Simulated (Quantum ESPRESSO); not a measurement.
# BP(110), H on both faces: a series in the number of layers, part 2 of 11

Aim: how the results for BP(110), H on both faces change with the number of layers.

Quantum ESPRESSO 7.5; plane-wave DFT, PBE, GBRV ultrasoft pseudopotentials.

So far. Step 2 (Relaxing cell and ions of the reference):  The last row is no step: it is a fresh SCF in the final cell with a new plane-wave basis, +0 meV from the row before.

### 3. Self-consistent run of the reference

A bulk run at that cell gives the reference energy and levels.

ref.bulk.in

```
&control
  prefix = 'ref.bulk'
  outdir = './out'
  pseudo_dir = './pseudo'
  calculation = 'scf'
  tprnfor = .true.
/
&system
  ibrav = 0
  nat = 4
  ntyp = 2
  ecutwfc = 40
  ecutrho = 200
  occupations = 'smearing'
  smearing = 'fd'
  degauss = 0.002
  nbnd = 12
/
&electrons
  conv_thr = 1e-09
  mixing_beta = 0.4
  electron_maxstep = 120
/
ATOMIC_SPECIES
  B   10.8100  b_pbe_v1.4.uspp.F.UPF
  P   30.9738  p_pbe_v1.5.uspp.F.UPF
CELL_PARAMETERS angstrom
  4.54541306200000 0.00000000000000 0.00000000000000
  0.00000000000000 3.21512276000000 0.00000000000000
  0.00000000000000 0.00000000000000 3.21512276000000
ATOMIC_POSITIONS crystal
  B   0.000000000000 0.000000000000 0.000000000000
  P   0.250000564000 0.500000000000 0.000000000000
  B   0.500000000000 0.500000000000 0.500000000000
  P   0.749999436000 0.000000000000 0.500000000000
K_POINTS automatic
  5 7 7 0 0 0
```

On the command line:

```sh
OMP_NUM_THREADS=1 mpirun -n 4 pw.x -nk 4 -in ref.bulk.in > ref.bulk.out
```

The program printed:

```text
[banner, memory and clock lines left out]
Program PWSCF v.7.5 starts
[citation notice left out]

[...]
Message from routine setup:
[...]
bravais-lattice index     =            0
     lattice parameter (alat)  =       8.5896  a.u.
     unit-cell volume          =     317.0772 (a.u.)^3
     number of atoms/cell      =            4
     number of atomic types    =            2
     number of electrons       =        16.00
     number of Kohn-Sham states=           12
     kinetic-energy cutoff     =      40.0000  Ry
     charge density cutoff     =     200.0000  Ry
     scf convergence threshold =      1.0E-09
     mixing beta               =       0.4000
     number of iterations used =            8  plain     mixing
     Exchange-correlation=  SLA  PW   PBX  PBC
                           (   1   4   3   4   0   0   0)

[...]
PseudoPot. # 1 for B  read from file:
     ./pseudo/b_pbe_v1.4.uspp.F.UPF
     Pseudo is Ultrasoft + core correction, Zval =  3.0
     Generated by new atomic code, or converted to UPF format
     Using radial grid of  781 points,  4 beta functions with:
                l(1) =   0
                l(2) =   0
                l(3) =   1
                l(4) =   1
     Q(r) pseudized with  8 coefficients,  rinner =    1.100   1.100   1.100

     PseudoPot. # 2 for P  read from file:
     ./pseudo/p_pbe_v1.5.uspp.F.UPF
     Pseudo is Ultrasoft + core correction, Zval =  5.0
     Generated by new atomic code, or converted to UPF format
     Using radial grid of  903 points,  6 beta functions with:
                l(1) =   0
                l(2) =   0
                l(3) =   1
                l(4) =   1
                l(5) =   2
                l(6) =   2
     Q(r) pseudized with  8 coefficients,  rinner =    1.300   1.300   1.300
                                                       1.300   1.300

     atomic species   valence    mass     pseudopotential
     B                 3.00    10.81000     B ( 1.00)
     P                 5.00    30.97380     P ( 1.00)

      8 Sym. Ops. (no inversion) found

[...]
number of k points=    30  Fermi-Dirac smearing, width (Ry)=  0.0020
[...]
Dense  grid:    15191 G-vectors     FFT dimensions: (  40,  27,  27)

     Smooth grid:    10955 G-vectors     FFT dimensions: (  36,  25,  25)

     Initial potential from superposition of free atoms

     starting charge      15.9991, renormalised to      16.0000
     Starting wfcs are   16 randomized atomic wfcs

     per-process dynamical memory:    17.8 Mb

     Self-consistent Calculation

     iteration #  1     ecut=    40.00 Ry     beta= 0.40
     Davidson diagonalization with overlap
     ethr =  1.00E-02,  avg # of iterations =  3.5

     total energy              =     -43.92585307 Ry
     estimated scf accuracy    <       0.30199184 Ry

     iteration #  2     ecut=    40.00 Ry     beta= 0.40
[...]
total energy              =     -43.94244819 Ry
     estimated scf accuracy    <       0.03793471 Ry

     iteration #  3     ecut=    40.00 Ry     beta= 0.40
[...]
total energy              =     -43.94585825 Ry
     estimated scf accuracy    <       0.00548443 Ry

     iteration #  4     ecut=    40.00 Ry     beta= 0.40
[...]
total energy              =     -43.94656887 Ry
     estimated scf accuracy    <       0.00010752 Ry

     iteration #  5     ecut=    40.00 Ry     beta= 0.40
[...]
total energy              =     -43.94669021 Ry
     estimated scf accuracy    <       0.00004984 Ry

     iteration #  6     ecut=    40.00 Ry     beta= 0.40
[...]
total energy              =     -43.94669467 Ry
     estimated scf accuracy    <       0.00001428 Ry

[...]
iteration #  9     ecut=    40.00 Ry     beta= 0.40
[...]
total energy              =     -43.94669716 Ry
     estimated scf accuracy    <       0.00000002 Ry

     iteration # 10     ecut=    40.00 Ry     beta= 0.40
[...]
total energy              =     -43.94669717 Ry
     estimated scf accuracy    <          6.8E-09 Ry

     iteration # 11     ecut=    40.00 Ry     beta= 0.40
[...]
total energy              =     -43.94669717 Ry
     estimated scf accuracy    <          2.9E-09 Ry

     iteration # 12     ecut=    40.00 Ry     beta= 0.40
[...]
End of self-consistent calculation

          k = 0.0000 0.0000 0.0000 (  1337 PWs)   bands (ev):

    -6.2624  -1.4393   0.5985   5.0468   5.0468   9.1392   9.1392   9.1423
    10.4962  10.8088  12.5401  12.5419

          k = 0.0000 0.0000 0.2020 (  1356 PWs)   bands (ev):

    -6.0187  -1.3707   0.7480   3.9109   5.2493   7.7607   8.1943   9.0101
    10.8494  12.5143  12.7853  13.0405

[...]
the Fermi energy is     9.6742 ev

!    total energy              =     -43.94669717 Ry
     estimated scf accuracy    <          2.7E-11 Ry
     smearing contrib. (-TS)   =      -0.00000000 Ry
     internal energy E=F+TS    =     -43.94669717 Ry

     The total energy is F=E-TS. E is the sum of the following terms:
     one-electron contribution =      13.36891984 Ry
     hartree contribution      =       2.54597645 Ry
     xc contribution           =     -17.97250837 Ry
     ewald contribution        =     -41.88908509 Ry

     convergence has been achieved in  12 iterations

     Forces acting on atoms (cartesian axes, Ry/au):

     atom    1 type  1   force =     0.00000000    0.00000000    0.00000000
     atom    2 type  2   force =     0.00000861    0.00000000    0.00000000
     atom    3 type  1   force =     0.00000000    0.00000000    0.00000000
     atom    4 type  2   force =    -0.00000861    0.00000000    0.00000000

     Total force =     0.000012     Total SCF correction =     0.000000

[...]
```

Run time: 3.3 s. Hardware: 4 MPI ranks of Arm Neoverse V2, shared host; peak memory 0.25 GiB; 13 s of CPU time.

This step gave:

| Quantity | Value |
| --- | --- |
| free energy | -597.9253 eV |
| Fermi energy | 9.674 eV |
| valence top, on the run's zero | 9.142 eV |
| conduction bottom, on the run's zero | 10.40 eV |
| gap by band count | 1.255 eV |

(Part 2 of 11 ends here.)

[Logs are printed without paths, hosts, clocks, repeated set-up lines and the standing remarks that a program may print on its own settings, such as how far it seeks lower states.]

[Hosts, paths, dates, database ids (printed as entryN), source tags and the programs' standing remarks are cut or masked in the printed files.]

[Maps of the electrostatic potential energy from the unnamed code leave out the sawtooth potential of an applied field or a dipole correction, so their vacuum need not be flat; planar profiles and work functions include it.]
